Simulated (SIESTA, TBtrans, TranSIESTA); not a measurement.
# Green-function transport: 7 atomic layers of AlP(001), P-terminated, between Al(100) leads (relaxed at zero bias, lead layers held), part 4 of 4

Which level of theory is enough for the transmission of 7 atomic layers of AlP(001), P-terminated, between Al(100) leads (relaxed at zero bias, lead layers held)? The current runs along the third cell vector; the first and last atoms are layers of the leads.

SIESTA 5.4.2, TranSIESTA 5.4.2 and TBtrans 5.4.2; PBE, numerical atomic orbitals (DZP), PseudoDojo norm-conserving files converted to PSML; other levels are named step by step (the session's first sound run).

So far, conductance (G₀): step 5 (T(E) at 0 V) 0.0722; step 7 (case periodic cell) 0.0712; step 9 (case basis SZP, periodic cell) 0.0622; step 11 (LDA PseudoDojo norm-conserving, case functional LDA, periodic …) 0.0815.

## (12) The junction at zero bias

This step: PBE, numerical atomic orbitals (DZP), PseudoDojo norm-conserving files converted to PSML; periodic run of the junction (SIESTA 5.4.2).

 The transverse mesh named in this case acts in the transmission step alone.

Input file DEV.fdf:

```
SystemLabel DEV
NumberOfAtoms 33
NumberOfSpecies 2
%block ChemicalSpeciesLabel
  1 13 Al
  2 15 P
%endblock ChemicalSpeciesLabel
LatticeConstant 1.0 Ang
%block LatticeVectors
  4.040000 0.000000 0.000000
  0.000000 4.040000 0.000000
  0.000000 0.000000 34.671035
%endblock LatticeVectors
AtomicCoordinatesFormat Ang
%block AtomicCoordinatesAndAtomicSpecies
  0.000000 0.000000 1.010000 1
  2.020000 2.020000 1.010000 1
  2.020000 0.000000 3.030000 1
  0.000000 2.020000 3.030000 1
  0.000000 0.000000 5.050000 1
  2.020000 2.020000 5.050000 1
  2.020000 0.000000 7.070000 1
  0.000000 2.020000 7.070000 1
  -0.000000 0.000000 8.904212 1
  2.020000 2.020000 9.023404 1
  2.020000 0.000000 10.791429 1
  0.000000 2.020000 10.919798 1
  -0.000000 -0.000000 12.450512 2
  2.020000 -0.000000 13.778371 1
  2.020000 2.020000 15.048210 2
  0.000000 2.020000 16.326352 1
  0.000000 0.000000 17.607009 2
  2.020000 0.000000 18.882782 1
  2.020000 2.020000 20.221325 2
  2.020000 0.000000 21.886846 1
  -0.000000 2.020000 21.753527 1
  0.000000 0.000000 23.672955 1
  2.020000 2.020000 23.805596 1
  2.020000 -0.000000 25.671934 1
  0.000000 2.020000 25.685631 1
  0.000000 0.000000 27.601035 1
  2.020000 2.020000 27.601035 1
  2.020000 0.000000 29.621035 1
  0.000000 2.020000 29.621035 1
  0.000000 0.000000 31.641035 1
  2.020000 2.020000 31.641035 1
  2.020000 0.000000 33.661035 1
  0.000000 2.020000 33.661035 1
%endblock AtomicCoordinatesAndAtomicSpecies
XC.Functional GGA
XC.Authors PBE
PAO.BasisSize DZP
PAO.EnergyShift 0.01 Ry
PAO.SplitNorm 0.15
Mesh.Cutoff 250 Ry
ElectronicTemperature 300 K
Spin non-polarized
MaxSCFIterations 200
SCF.MustConverge true
SCF.DM.Tolerance 0.0001
SCF.H.Tolerance 0.001 eV
SCF.Mixer.Method Pulay
SCF.Mixer.Weight 0.05
SCF.Mixer.History 10
WriteMullikenPop 1
%block kgrid.MonkhorstPack
  6 0 0 0.0
  0 6 0 0.0
  0 0 2 0.0
%endblock kgrid.MonkhorstPack
%block TS.Elecs
  Left
  Right
%endblock TS.Elecs
%block TS.Elec.Left
  HS ELEC.TSHS
  DM-init bulk
  chemical-potential Left
  semi-inf-direction -A3
  electrode-position 1
  bulk true
  Eta 0.0001 eV
  Out-of-core true
  tbt.Out-of-core false
%endblock TS.Elec.Left
%block TS.Elec.Right
  HS ELEC.TSHS
  DM-init bulk
  chemical-potential Right
  semi-inf-direction +A3
  electrode-position end -1
  bulk true
  Eta 0.0001 eV
  Out-of-core true
  tbt.Out-of-core false
%endblock TS.Elec.Right
%block TS.ChemPots
  Left
  Right
%endblock TS.ChemPots
%block TS.ChemPot.Left
  mu V/2
  contour.eq
    begin
      C-Left
      T-Left
    end
%endblock TS.ChemPot.Left
%block TS.Contour.C-Left
  part circle
  from -30.0 eV + V/2 to -10 kT + V/2
  points 25
  method g-legendre
%endblock TS.Contour.C-Left
%block TS.Contour.T-Left
  part tail
  from prev to inf
  points 10
  method g-fermi
%endblock TS.Contour.T-Left
%block TS.ChemPot.Right
  mu -V/2
  contour.eq
    begin
      C-Right
      T-Right
    end
%endblock TS.ChemPot.Right
%block TS.Contour.C-Right
  part circle
  from -30.0 eV - V/2 to -10 kT - V/2
  points 25
  method g-legendre
%endblock TS.Contour.C-Right
%block TS.Contour.T-Right
  part tail
  from prev to inf
  points 10
  method g-fermi
%endblock TS.Contour.T-Right
TS.Elecs.Neglect.Principal true
TS.Contours.Eq.Pole 2.5 eV
%block TS.Contours.nEq
  neq
%endblock TS.Contours.nEq
%block TS.Contour.nEq.neq
  part line
  from -|V|/2 - 5 kT to |V|/2 + 5 kT
  delta 0.02 eV
  method mid-rule
%endblock TS.Contour.nEq.neq
Diag.ParallelOverK true
SaveElectrostaticPotential true
DM.UseSaveDM true
SolutionMethod diagon
TS.HS.Save true
```

The run is started by

```
> OMP_NUM_THREADS=1 mpirun -n 4 siesta DEV.fdf > dense.scf0.out
```

Output:

```text
[...]
initatomlists: Number of atoms, orbitals, and projectors:     33   429   594
siesta: k-grid: Number of k-points = 46
Attempting to read DM from file... Failed...
InitMesh: MESH = 40 x 40 x 360 = 576000
[...]
iscf     Eharris(eV)        E_KS(eV)     FreeEng(eV)     dDmax    Ef(eV) dHmax(eV)
[...]
scf:   17    -2581.933556    -2581.933532    -2581.958229  0.000434 -4.402152  0.003894
   scf:   18    -2581.933561    -2581.933547    -2581.958252  0.000523 -4.402461  0.001759
   scf:   19    -2581.933553    -2581.933551    -2581.958261  0.000336 -4.402695  0.000650
   scf:   20    -2581.933551    -2581.933551    -2581.958261  0.000056 -4.402727  0.000755
[...]
SCF Convergence by DM+H criterion
max |DM_out - DM_in|         :     0.0000557684
max |H_out - H_in|      (eV) :     0.0007546787
SCF cycle converged after 20 iterations
siesta:         Total =   -2581.933551
siesta:         Fermi =      -4.402727
Job completed
```

Elapsed: 2.6 min, on 4 MPI ranks of Arm Neoverse V2, shared host; peak memory 1.7 GiB.

Counted from each run's Fermi level, the end layer's on-site energies lie 0.072 eV from those of the bulk electrode, a step that scatters a little.

## (13) T(E) at 0 V (run 2)

This step: PBE, numerical atomic orbitals (DZP), PseudoDojo norm-conserving files converted to PSML; Hamiltonian of the periodic cell between leads' self-energies (TBtrans 5.4.2).

Input file TBT.fdf:

```
TS.Voltage 0 eV
TBT.HS DEV.TSHS
%block TBT.k
  24 0 0 0.0
  0 24 0 0.0
  0 0 1 0.0
%endblock TBT.k
%block TBT.Contour.line
  from -0.62 eV to 0.62 eV
  delta 0.04 eV
  method mid-rule
%endblock TBT.Contour.line
TBT.T.Bulk true
TBT.DOS.Gf true
TBT.T.Eig 0
TBT.Elecs.Eta 0.0001 eV
%include DEV.fdf
```

The run is started by

```
> OMP_NUM_THREADS=1 mpirun -n 4 tbtrans TBT.fdf > dense.tbt0.out
```

Output:

```text
[set-up: chosen lines alone; mixer, timer, moment and ruler lines and repeats of a warning are left out throughout]
                           *  WELCOME TO TBtrans  *
reinit: Reading from file TBT.fdf
reinit: System Label: DEV
tbt: Number of transport k-points = 290
tbt: Electronic temperature (reference)             =  300.0000 K
tbt: No applied bias
tbt:           >> Electrodes <<
tbt: >> Left
tbt:   Chemical shift                               =    0.000000 eV
tbt:   Electronic temperature                       =  300.000000 K
[...]
tbt:   Electronic temperature                       =  300.000000 K
tbt:   Electrode self-energy imaginary Eta          =  0.1000E-03 eV
ts:              >> TBtrans contour <<
 Left principal cell is perfect!
 Right principal cell is perfect!
Region (17): [A]-device
  [ 9 -- 25 ]
  [ 1 -- 8 ]
  [ 9 -- 14 ]
  [ 26 -- 33 ]
  [ 19 -- 25 ]
Region (3): [TRI] device region
tbt: [memory] sum of electrode and sparse: 23.436 MB
tbt: Estimated file size of DEV.TBT.nc: 14.830 MB
[...]
Currents (ensure entire Fermi function window):
Left -> Right, V [V] / I [A]:  0.00000     V /  0.00000     A
Left -> Right, V [V] / P [W]:  0.00000     V /  0.00000     W
```

Elapsed: 5.3 min, on 4 MPI ranks; peak memory 0.27 GiB.

One spin. Table of transmission by energy, zero at the Fermi level:

```tsv
energy (eV)	transmission
-0.600	0.0501
-0.560	0.0457
-0.520	0.0441
-0.480	0.0443
-0.440	0.0449
-0.400	0.0463
-0.360	0.0521
-0.320	0.0552
-0.280	0.0559
-0.240	0.0654
-0.200	0.0679
-0.160	0.0655
-0.120	0.0675
-0.080	0.0742
-0.040	0.0727
0.000	0.0709
0.040	0.0751
0.080	0.0771
0.120	0.0851
0.160	0.102
0.200	0.111
0.240	0.118
0.280	0.127
0.320	0.150
0.360	0.165
0.400	0.182
0.440	0.196
0.480	0.219
0.520	0.236
0.560	0.245
0.600	0.269
```

The conductance is 0.0733 G0, 1.5 % over that of the case PBE, DZP. Per area that is a resistance of 0.0288 Ω µm².

## (14) The ladder of levels

This step: transmission of one junction over levels of basis, functional and code, with cost (SIESTA post-processed).

The levels are set side by side. They share one geometry, unless a row names other leads, so they differ by the settings that each row names.

Times from shared hosts. Ladder, by row:

```tsv
level	program	T at E_F, sum over listed spins	conductance (G0)	r.m.s. of T(E) from the first row	core-minutes, all zero-bias steps
PBE, DZP	TBtrans	0.0709	0.07219	0	54.67
periodic cell	TBtrans	0.06926	0.0712	0.007184	14.78
basis SZP, periodic cell	TBtrans	0.06052	0.06222	0.01489	8.13
functional LDA, periodic cell	TBtrans	0.07912	0.08148	0.02139	16.7
periodic cell, transverse k mesh 24×24	TBtrans	0.07086	0.07327	0.009098	32.16
```

1e-10 stands for smaller values and for energies where a level's lead has no channel. Transmission against energy, zero at the Fermi level:

```tsv
energy (eV)	PBE, DZP	periodic cell	basis SZP, periodic cell	functional LDA, periodic cell	periodic cell, transverse k mesh …
-0.600	0.0433	0.0400	0.0354	0.0454	0.0501
-0.520	0.0424	0.0415	0.0369	0.0474	0.0441
-0.480	0.0432	0.0423	0.0374	0.0475	0.0443
-0.440	0.0440	0.0479	0.0379	0.0502	0.0449
-0.360	0.0477	0.0470	0.0391	0.0569	0.0521
-0.280	0.0541	0.0564	0.0478	0.0666	0.0559
-0.240	0.0624	0.0823	0.0571	0.0918	0.0654
-0.200	0.0889	0.0763	0.0699	0.0835	0.0679
-0.120	0.0696	0.0772	0.0643	0.0818	0.0675
-0.040	0.0706	0.0692	0.0617	0.0817	0.0727
0.000	0.0709	0.0693	0.0605	0.0791	0.0709
0.040	0.0736	0.0718	0.0618	0.0808	0.0751
0.120	0.0776	0.0853	0.0710	0.0974	0.0851
0.200	0.0973	0.0975	0.0820	0.112	0.111
0.240	0.101	0.109	0.0877	0.119	0.118
0.280	0.123	0.135	0.118	0.161	0.127
0.360	0.160	0.156	0.132	0.177	0.165
0.440	0.177	0.192	0.160	0.232	0.196
0.480	0.211	0.220	0.183	0.247	0.219
0.520	0.246	0.250	0.215	0.274	0.236
0.600	0.272	0.272	0.243	0.305	0.269
```

## (15) Summary of results

- conductance, PBE, DZP: 0.0722 G₀
- conductance, periodic cell: 0.0712 G₀
- conductance, basis SZP, periodic cell: 0.0622 G₀
- conductance, functional LDA, periodic cell: 0.0815 G₀
- conductance, periodic cell, transverse k mesh 24×24: 0.0733 G₀
- largest force component left on a free atom in the relaxation shown, at its settings: 0.0581 eV/Å

**Reading.** The conductance is 0.0722 G0 by PBE, DZP and spans 0.0622 (basis SZP, periodic cell) to 0.0815 G0 (functional LDA, periodic cell) over the 5 levels of the ladder counted here; side tests aren't counted. So the choice matters moderately. In the case PBE, DZP the junction passes 2.2 % of what the lead's channels allow. Among rungs that give a conductance the cost spans 8.1 to 55 core-minutes on shared hosts, where costs within about 30 % count as alike and the number of cycles enters too; among the ladder's rungs the cheapest within 10 % of the conductance by PBE, DZP is periodic cell, a match at the Fermi level that need not hold over the whole curve. T(E) is not on one transverse mesh throughout (12×12 and 24×24), so differences between cases hold the meshes' errors too. TranSIESTA warns that the electrodes have fewer than the 20 k-points along the current that it recommends. The first level has open boundaries; rungs on a periodic cell are best compared with each other, since against an open run the change of boundary enters too. The barrier is strained to the lead's lattice, with one termination and registry; semilocal functionals give it too small a gap. Of the session's 17 records, 4 are not shown: repeated electrode runs and relaxations, cycles of the same form as earlier ones, some side tests of settings, or summaries that rest on unsound runs.

[Logs are printed without paths, hosts, clocks, repeated set-up lines and the standing remarks that a program may print on its own settings, such as how far it seeks lower states.]

[Hosts, paths, dates, database ids (printed as entryN), source tags and the programs' standing remarks are cut or masked in the printed files.]

[The hand estimate by Mott's formula is printed only where it lies within 25 % of the full integral.]
